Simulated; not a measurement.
# Electron–phonon scattering in TiC (Fm-3m), part 2 of 3

The plan: relax TiC (Fm-3m), check its phonons, and, if the lattice is stable, compute its Eliashberg function and ρ(T).

DFT PBE, scalar-relativistic, plane waves, PAW; PAW set soft_1.

So far. Step 2 (Relaxing cell and atoms): The largest force is now zero by symmetry and the largest stress component 0.017 GPa, small enough for phonons. The relaxed cell has a = 4.333 Å (conventional setting).

### Step 3. Resistivity: q 3×3×3, k 9×9×9, scattering 12×12×12

Phonons, couplings and the Boltzmann equation in one run.

File input.yaml:

```yaml
crystal:
  lattice:
    - [0.0, 2.1662575957, 2.1662575957]
    - [2.1662575957, 0.0, 2.1662575957]
    - [2.1662575957, 2.1662575957, 0.0]
  atoms:
    - { symbol: Ti, position: [0.0, 0.0, 0.0] }
    - { symbol: C, position: [0.5, 0.5, 0.5] }
kpoints:
  mp_grid: { grid: [9, 9, 9] }
hamiltonian:
  xc: pbe
  pseudopotentials: { kind: paw, paw: { folder: soft_1 } }
scf:
  occupations: { method: methfessel_paxton, width: 0.2 }
output:
  eigenvalues: true
phonons:
  method: dfpt
  qmesh: [3, 3, 3]
  temperatures: { t_max: 1000, t_step: 50 }
  qpath:
    path:
      - [[0.0, 0.0, 0.0], [0.5, 0.0, 0.5], [0.625, 0.25, 0.625]]
      - [[0.375, 0.375, 0.75], [0.0, 0.0, 0.0], [0.5, 0.5, 0.5], [0.5, 0.25, 0.75], [0.5, 0.0, 0.5]]
    npoints: 6
  electrical_resistivity:
    mesh: [12, 12, 12]
    temperatures: [20.0, 50.0, 80.0, 100.0, 150.0, 200.0, 273.0, 300.0, 400.0, 500.0, 600.0, 800.0]
  superconductivity: { mesh: [12, 12, 12] }
```

Launch:

```bash
$ dft run input.yaml --threads 16 --pin off --max-ram 92160MiB --backend cuda --events-out ev --progress --plain --runs-dir out --max-vram 78GiB
```

Numbers of over 12 decimals in the logs are rounded to 6 here.

The log of the run:

```text
[...]
Crystal: 2 atoms, lattice volume = 20.331 Å³
Basis set: ecut = 420 eV, 411 PW (Γ), exchange–correlation on 48×48×48 points (8 copies of the dense FFT grid, shifted against one another)
Bands: 12, of which v1, the nominal top of the filled ones, is band 8 counted from 1 (7 counted from 0)
Symmetry: 48 space group operations
k-points: 35 of 729
[...]
SCF iter   1: F=—  HF=-2753.334268 eV  |F-HF|=—  |Δ(HF+E_count)|=         —  Δρ=1.42e-1  dr2=5.44e0  ethr=3.10e-3  ⟨swp⟩=4.9  Hψ=1971  notcnv=0
[...]
SCF iter   2: F=—  HF=-2752.393301 eV  |F-HF|=—  |Δ(HF+E_count)|=   9.41e-1  S|Δr|=    0.00e0  Δρ=5.08e-2  dr2=6.82e-1  ethr=3.10e-3  ⟨swp⟩=2.5  Hψ=960  notcnv=0
[...]
SCF iter   9: F=-2752.272845 eV  HF=-2752.272845 eV  |F-HF|=4.55e-12  |Δ(HF+E_count)|=  1.04e-10  S|Δr|=    0.00e0  Δρ=1.49e-7  dr2=4.71e-12  ethr=1.00e-12  ⟨swp⟩=5.3  Hψ=1533  notcnv=0
SCF 1 converged in 9 iterations: F = -2752.272845 eV  dr2 = 4.71e-12
[...]
SCF iter   2: F=-2752.272845 eV  HF=-2752.272845 eV  |F-HF|=4.55e-13  |Δ(HF+E_count)|=  1.32e-10  S|Δr|=    0.00e0  Δρ=5.98e-8  dr2=7.33e-13  ethr=1.00e-12  ⟨swp⟩=2.6  Hψ=1079  notcnv=0
SCF 2 converged in 2 iterations: F = -2752.272845 eV  dr2 = 7.33e-13
phonons: the bands overlap, so this run is a metal and interpolates without the dipole-dipole term. If the crystal is really an insulator or semiconductor, its LO-TO splitting is missing
[...]
NSCF: frozen V_eff on 35 k-points, pencils in batches of 32, up to order 48
[...]
NSCF: frozen V_eff on 35 k-points
[...]
DFPT response loops at q = (0, 0, 0) (fractional): preconditioner auto → Kerker (q_TF=auto, 2.622 Å⁻¹) (partly filled bands, converged f_vac=0.000); β = 1.00, the filter's whole step (`scf.mixing.beta` (0.50) is not read by the response loops under this deck's `scf.mixing.preconditioner`; to damp them name `kerker` or `kerker_dos`, under which they read `scf.mixing.beta`, and type it under 1.00, their step now; both keys bind the ground state too); Anderson in place of MSR1; while a model of the screening serves, it and β = 1 on shorter waves in the place of filter and β
[...]
SCF 3 converged in 9 iterations: F = -2752.272845 eV  dr2 = 4.96e-12
[...]
SCF converged after 9 iterations
[...]
the resistivity is that of a variational response, whose dependence on the energy is improved iteratively
  at the Fermi level of each mesh (of a tensor a third of its trace):
           mesh   spin    states/(eV spin)  plasma energy (eV)         λ      λ_tr    ħω_log (meV)
       12×12×12                     0.1197              3.2180    0.1735    0.1815          49.061
          6×6×6                     3.4852              2.8428    0.4287    5.3476          49.436
          3×3×3                     0.6216              1.8534    0.4293    0.6949          50.189
  resistivity on the deck's mesh, µΩ·cm:
     T (K)       trace/3  mesh converged            xx            yy            zz    lowest order   relaxation time
     20.00     8.6670e-4              no     8.6670e-4     8.6670e-4     8.6670e-4       1.7354e-3         1.1869e-3
     50.00     6.6610e-2              no     6.6610e-2     6.6610e-2     6.6610e-2       1.2768e-1         7.7627e-2
     80.00     4.2837e-1              no     4.2837e-1     4.2837e-1     4.2837e-1       7.1282e-1         4.4053e-1
    100.00     9.3214e-1              no     9.3214e-1     9.3214e-1     9.3214e-1        1.4165e0         9.3066e-1
    150.00      3.1454e0              no      3.1454e0      3.1454e0      3.1454e0        4.2235e0          3.0840e0
    200.00      6.5817e0              no      6.5817e0      6.5817e0      6.5817e0        8.1259e0          6.4348e0
    273.00      1.2855e1              no      1.2855e1      1.2855e1      1.2855e1        1.4612e1          1.2522e1
    300.00      1.5299e1              no      1.5299e1      1.5299e1      1.5299e1        1.7066e1          1.4884e1
    400.00      2.4310e1              no      2.4310e1      2.4310e1      2.4310e1        2.6018e1          2.3566e1
    500.00      3.2919e1              no      3.2919e1      3.2919e1      3.2919e1        3.4617e1          3.1844e1
    600.00      4.1305e1              no      4.1305e1      4.1305e1      4.1305e1        4.2892e1          3.9909e1
    800.00      5.6818e1              no      5.6818e1      5.6818e1      5.6818e1        5.8664e1          5.4796e1
  mean free path at 20 K (of a tensor a third of its trace): 441797 nm by what each carries, 338609 by the Fermi surface alone
[...]
Hall coefficient in a weak field at 100 K (a third of the trace): 5.085e-10 m³/C (as a tensor it moves by 43.3 % between the two finest meshes); by each state's relaxation time: 2.782e-10 m³/C; by a constant relaxation time: -9.130e-11 m³/C
[...]
the resistivity times a path that all electrons share, by the Fermi surface of the deck's mesh alone (a third of the trace): 2.935e-15 Ω·m²
  not converged in the mesh (λ; λ_tr; the resistivity at 20 K by 91.33 %; the resistivity at 50 K by 18.23 %; the resistivity at 80 K by 9.32 %; the resistivity at 100 K by 15.59 %; the resistivity at 150 K by 27.00 %; the resistivity at 200 K by 36.04 %; the resistivity at 273 K by 43.65 %; the resistivity at 300 K by 44.37 %; the resistivity at 400 K by 44.49 %; the resistivity at 500 K by 43.08 %; the resistivity  [...]
  vibrations of 27 cells: unjudged by the run; compare a larger repeat
  the changes of the potential over all sites missed a rigid shift's by 0.00 % (the site terms' by 0.00 %)
  at the force constants' own smearing the fine mesh and the k-points of their solves give squared frequencies that differ by 5.1 % of the larger at the most, at (0, 0, 0)
--- Superconductivity: potentials and phonons of a 3×3×3 supercell ---
           mesh         λ    ħω_log (meV)  μ* declared at (meV)
       12×12×12    0.1735          49.061               56.768
          6×6×6    0.4287          49.436               55.951
          3×3×3    0.4293          50.189               54.736
  λ by the species' shares of the modes' patterns: Ti 0.0732, C 0.1003
  with the Fermi level up to 88.5 meV (the hardest mode) off, states and modes as they are: density of states 0.1187 to 0.5381 /eV of one spin and cell, λ 0.1686 to 0.3188
  transition temperature on the deck's mesh (K), isotropic and anisotropic, restricted to the Fermi surface (FSR) and over the full bandwidth (FBW), and the last with the density of states resolved in a narrower window:
        μ*   McMillan   Allen–Dynes      iso. FSR      iso. FBW    aniso. FSR    aniso. FBW  narrow window
      0.08      0.000         0.000    none_found    none_found    none_found    none_found     none_found
      0.10      0.000         0.000    none_found    none_found    none_found    none_found     none_found
      0.12      0.000         0.000    none_found    none_found    none_found    none_found     none_found
      0.13      0.000         0.000    none_found    none_found    none_found    none_found     none_found
      0.14      0.000         0.000    none_found    none_found    none_found    none_found     none_found
      0.16          -             -    none_found    none_found    none_found    none_found     none_found
      0.20          -             -    none_found    none_found    none_found    none_found     none_found
  none_found: no transition down to 0.1 K
  isotope coefficients −∂ln Tc/∂ln M under μ* = 0.13, the force constants as they are, of the isotropic transitions restricted to the Fermi surface and over the full bandwidth: Ti - and -, C - and -
  not converged in the mesh (λ, the transition temperature): between neighbouring meshes, the two finest first, λ moves by 147.12 % and 0.14 % and the anisotropic transition temperature over the full bandwidth at μ* = 0.13 by (not known) and 77.27 %; converged means that the two finest part by at most 2.00 % and 5.00 %
  vibrations of 27 cells: unjudged by the run; compare a larger repeat
[...]
```

Elapsed: 12 s, on 1 × NVIDIA GB200 with 16 threads of Arm Neoverse V2, shared host; peak memory 1.6 GiB.

In the SCF lines HF is the Harris–Foulkes energy and dr2 the Hartree energy of the density residual, in eV; the loop may stop once dr2 is under the threshold and the program's other checks hold. Hψ counts applications of the Hamiltonian.

This step gave:

```yaml
zero_point_energy: 0.1631 eV/cell
share_of_imaginary_modes_in_the_plain_interpolation_between_solved_wavevectors: 0
highest_frequency_solved_or_plainly_interpolated: 746.6 cm⁻¹
debye_temperature_second_moment: 868 K
resistivity_at_300_k: 15.3 μΩ cm
coupling_constant_lambda: 0.1735
density_of_states_at_the_fermi_level: 0.1197 states/eV a spin and cell
log_mean_phonon_energy_omega_log: 49.06 meV
transport_coupling_constant_lambda_tr: 0.1815, 0.1815, 0.1815 (xx, yy, zz)
drude_plasma_energy: 3.218, 3.218, 3.218 eV (xx, yy, zz)
resistivity_times_mean_free_path: 29.35, 29.35, 29.35 × 10⁻¹⁶ Ω m² (xx, yy, zz)
second_moment_phonon_energy_omega: 56.77 meV
coupling_lambda_by_branch: 0.0299, 0.0237, 0.0169, 0.0413, 0.035, 0.0267 (branches by rank of frequency)
```

Resistivity, by row:

```csv
T (K),ρ_xx (μΩ cm),ρ_yy,ρ_zz,"ρ by Ziman's lowest order, mean","ρ by relaxation times, mean",within 2 % of the coarser mesh
20,8.67e-4,8.67e-4,8.67e-4,0.001735,0.001187,no
50,0.06661,0.06661,0.06661,0.1277,0.07763,no
80,0.4284,0.4284,0.4284,0.7128,0.4405,no
100,0.9321,0.9321,0.9321,1.416,0.9307,no
150,3.145,3.145,3.145,4.223,3.084,no
200,6.582,6.582,6.582,8.126,6.435,no
273,12.85,12.85,12.85,14.61,12.52,no
300,15.3,15.3,15.3,17.07,14.88,no
400,24.31,24.31,24.31,26.02,23.57,no
500,32.92,32.92,32.92,34.62,31.84,no
600,41.3,41.3,41.3,42.89,39.91,no
800,56.82,56.82,56.82,58.66,54.8,no
```

By its own test the run is not converged in the mesh. λ = 0.173 and 15.3 μΩ cm at 300 K. The run's own test puts 44 % between its two finest meshes on the component of the resistivity at 300 K that moves most, so it is not converged. By the run's own test λ moves by 147 % between its two finest scattering meshes.

### Step 4. Electron–phonon run: q 4×4×4, k 12×12×12, scattering 16×16×16

The next rung changes the q mesh, which sets the reach of the force constants and couplings; the k mesh of the density and its response; the scattering mesh, which samples the Fermi surface.

input.yaml, the sections that differ from step 3:

```yaml
kpoints:
  mp_grid: { grid: [12, 12, 12] }
phonons:
  method: dfpt
  qmesh: [4, 4, 4]
  temperatures: { t_max: 1000, t_step: 50 }
  qpath:
    path:
      - [[0.0, 0.0, 0.0], [0.5, 0.0, 0.5], [0.625, 0.25, 0.625]]
      - [[0.375, 0.375, 0.75], [0.0, 0.0, 0.0], [0.5, 0.5, 0.5], [0.5, 0.25, 0.75], [0.5, 0.0, 0.5]]
    npoints: 6
  electrical_resistivity:
    mesh: [16, 16, 16]
    temperatures: [20.0, 50.0, 80.0, 100.0, 150.0, 200.0, 273.0, 300.0, 400.0, 500.0, 600.0, 800.0]
  superconductivity: { mesh: [16, 16, 16] }
# crystal, hamiltonian, scf, output: as in step 3
```

The log of the run:

```text
[...]
Crystal: 2 atoms, lattice volume = 20.331 Å³
Basis set: ecut = 420 eV, 411 PW (Γ), exchange–correlation on 48×48×48 points (8 copies of the dense FFT grid, shifted against one another)
Bands: 12, of which v1, the nominal top of the filled ones, is band 8 counted from 1 (7 counted from 0)
Symmetry: 48 space group operations
k-points: 72 of 1728
[...]
0.13      0.000         0.000    none_found    none_found    none_found    none_found     none_found
      0.14      0.000         0.000    none_found    none_found    none_found    none_found     none_found
      0.16      0.000         0.000    none_found    none_found    none_found    none_found     none_found
      0.20          -             -    none_found    none_found    none_found    none_found     none_found
  none_found: no transition down to 0.1 K
[...]
vibrations of 64 cells: unjudged by the run; compare a larger repeat
[...]
[key lines of the parts left out:]
SCF converged after 8 iterations
```

Wall time 19 s (1 × NVIDIA GB200 with 16 threads); peak memory 2.4 GiB.

Numbers from this step:

```
zero-point energy                                 : 0.1636 eV/cell
highest frequency, solved or plainly interpolated : 717.4 cm⁻¹
Debye temperature (second moment)                 : 870 K
resistivity at 300 K                              : 14.26 μΩ cm
coupling constant λ                               : 0.2074
density of states at the Fermi level              : 0.1454 states/eV a spin and cell
log mean phonon energy ħω_log                     : 48.79 meV
transport coupling constant λ_tr                  : 0.2202, 0.2202, 0.2202 (xx, yy, zz)
Drude plasma energy                               : 3.536, 3.536, 3.536 eV (xx, yy, zz)
resistivity times mean free path                  : 24.17, 24.17, 24.17 × 10⁻¹⁶ Ω m² (xx, yy, zz)
second-moment phonon energy ħω₂                   : 56.63 meV
coupling λ by branch                              : 0.0367, 0.0268, 0.0204, 0.0496, 0.0395, 0.0345 (branches by rank of frequency)
```

Resistivity, by row:

```
T (K)  ρ_xx (μΩ cm)      ρ_yy      ρ_zz  ρ by Ziman's lowest order, mean  ρ by relaxation times, mean  within 2 % of the coarser mesh
   20      0.001067  0.001067  0.001067                         0.002233                     0.001793                              no
   50       0.06697   0.06697   0.06697                           0.1173                      0.07839                              no
   80        0.4116    0.4116    0.4116                           0.6002                       0.4149                             yes
  100        0.8776    0.8776    0.8776                            1.191                         0.86                              no
  150          2.93      2.93      2.93                            3.639                        2.835                              no
  200         6.126     6.126     6.126                            7.143                        5.921                              no
  273         11.97     11.97     11.97                            13.08                        11.54                              no
  300         14.26     14.26     14.26                            15.34                        13.73                              no
  400         22.72     22.72     22.72                            23.65                        21.83                              no
  500         30.78     30.78     30.78                            31.65                        29.54                              no
  600         38.43     38.43     38.43                            39.33                        36.86                              no
  800         52.68     52.68     52.68                            53.96                         50.5                              no
```

By its own test the run is not converged in the mesh. λ = 0.207 and 14.3 μΩ cm at 300 K, against 0.173 and 15.3 in the run with q 3×3×3, k 9×9×9, scattering 12×12×12 (+19.5 % and -6.8 %). The run's own test puts 19 % between its two finest meshes on the component of the resistivity at 300 K that moves most, more than that change. By the run's own test λ moves by 66 % between its two finest scattering meshes.

### Step 5. Electron–phonon run: q 4×4×4, k 16×16×16, scattering 20×20×20

The next rung changes the k mesh of the density and its response; the scattering mesh, which samples the Fermi surface.

Changes to input.yaml since step 4:

```diff
@@ -9,3 +9,3 @@
 kpoints:
-  mp_grid: { grid: [12, 12, 12] }
+  mp_grid: { grid: [16, 16, 16] }
 hamiltonian:
@@ -27,4 +27,4 @@
   electrical_resistivity:
-    mesh: [16, 16, 16]
+    mesh: [20, 20, 20]
     temperatures: [20.0, 50.0, 80.0, 100.0, 150.0, 200.0, 273.0, 300.0, 400.0, 500.0, 600.0, 800.0]
-  superconductivity: { mesh: [16, 16, 16] }
+  superconductivity: { mesh: [20, 20, 20] }
```

The log of the run:

```text
[...]
Crystal: 2 atoms, lattice volume = 20.331 Å³
Basis set: ecut = 420 eV, 411 PW (Γ), exchange–correlation on 48×48×48 points (8 copies of the dense FFT grid, shifted against one another)
Bands: 12, of which v1, the nominal top of the filled ones, is band 8 counted from 1 (7 counted from 0)
Symmetry: 48 space group operations
k-points: 145 of 4096
[...]
0.20          -             -    none_found    none_found    none_found    none_found     none_found
  none_found: no transition down to 0.1 K
[...]
not converged in the mesh (λ): between neighbouring meshes, the two finest first, λ moves by 16.26 % and 122.38 % and the anisotropic transition temperature over the full bandwidth at μ* = 0.13 by nothing (neither mesh has one) and (not known); converged means that the two finest part by at most 2.00 % and 5.00 %
  vibrations of 64 cells: unjudged by the run; compare a larger repeat
[...]
[key lines of the parts left out:]
SCF converged after 9 iterations
```

Elapsed: 25 s, on 1 × NVIDIA GB200 with 16 threads; peak memory 2.4 GiB.

This step gave:

```
highest frequency, solved or plainly interpolated : 717.3 cm⁻¹
resistivity at 300 K                              : 13.83 μΩ cm
coupling constant λ                               : 0.1989
density of states at the Fermi level              : 0.1396 states/eV a spin and cell
log mean phonon energy ħω_log                     : 48.42 meV
transport coupling constant λ_tr                  : 0.2127, 0.2127, 0.2127 (xx, yy, zz)
Drude plasma energy                               : 3.517, 3.517, 3.517 eV (xx, yy, zz)
resistivity times mean free path                  : 24.75, 24.75, 24.75 × 10⁻¹⁶ Ω m² (xx, yy, zz)
second-moment phonon energy ħω₂                   : 56.40 meV
coupling λ by branch                              : 0.0352, 0.0268, 0.0193, 0.0463, 0.0408, 0.0305 (branches by rank of frequency)
```

By its own test the run is not converged in the mesh. λ = 0.199 and 13.8 μΩ cm at 300 K, against 0.207 and 14.3 in the run with q 4×4×4, k 12×12×12, scattering 16×16×16 (-4.1 % and -3.0 %). The run's own test puts 9 % between its two finest meshes on the component of the resistivity at 300 K that moves most, more than that change. By the run's own test λ moves by 16 % between its two finest scattering meshes.

(Part 2 of 3 ends here.)

[Logs are printed without paths, hosts, clocks, repeated set-up lines and the standing remarks that a program may print on its own settings, such as how far it seeks lower states.]

[Hosts, paths, dates, database ids (printed as entryN), source tags and the programs' standing remarks are cut or masked in the printed files.]
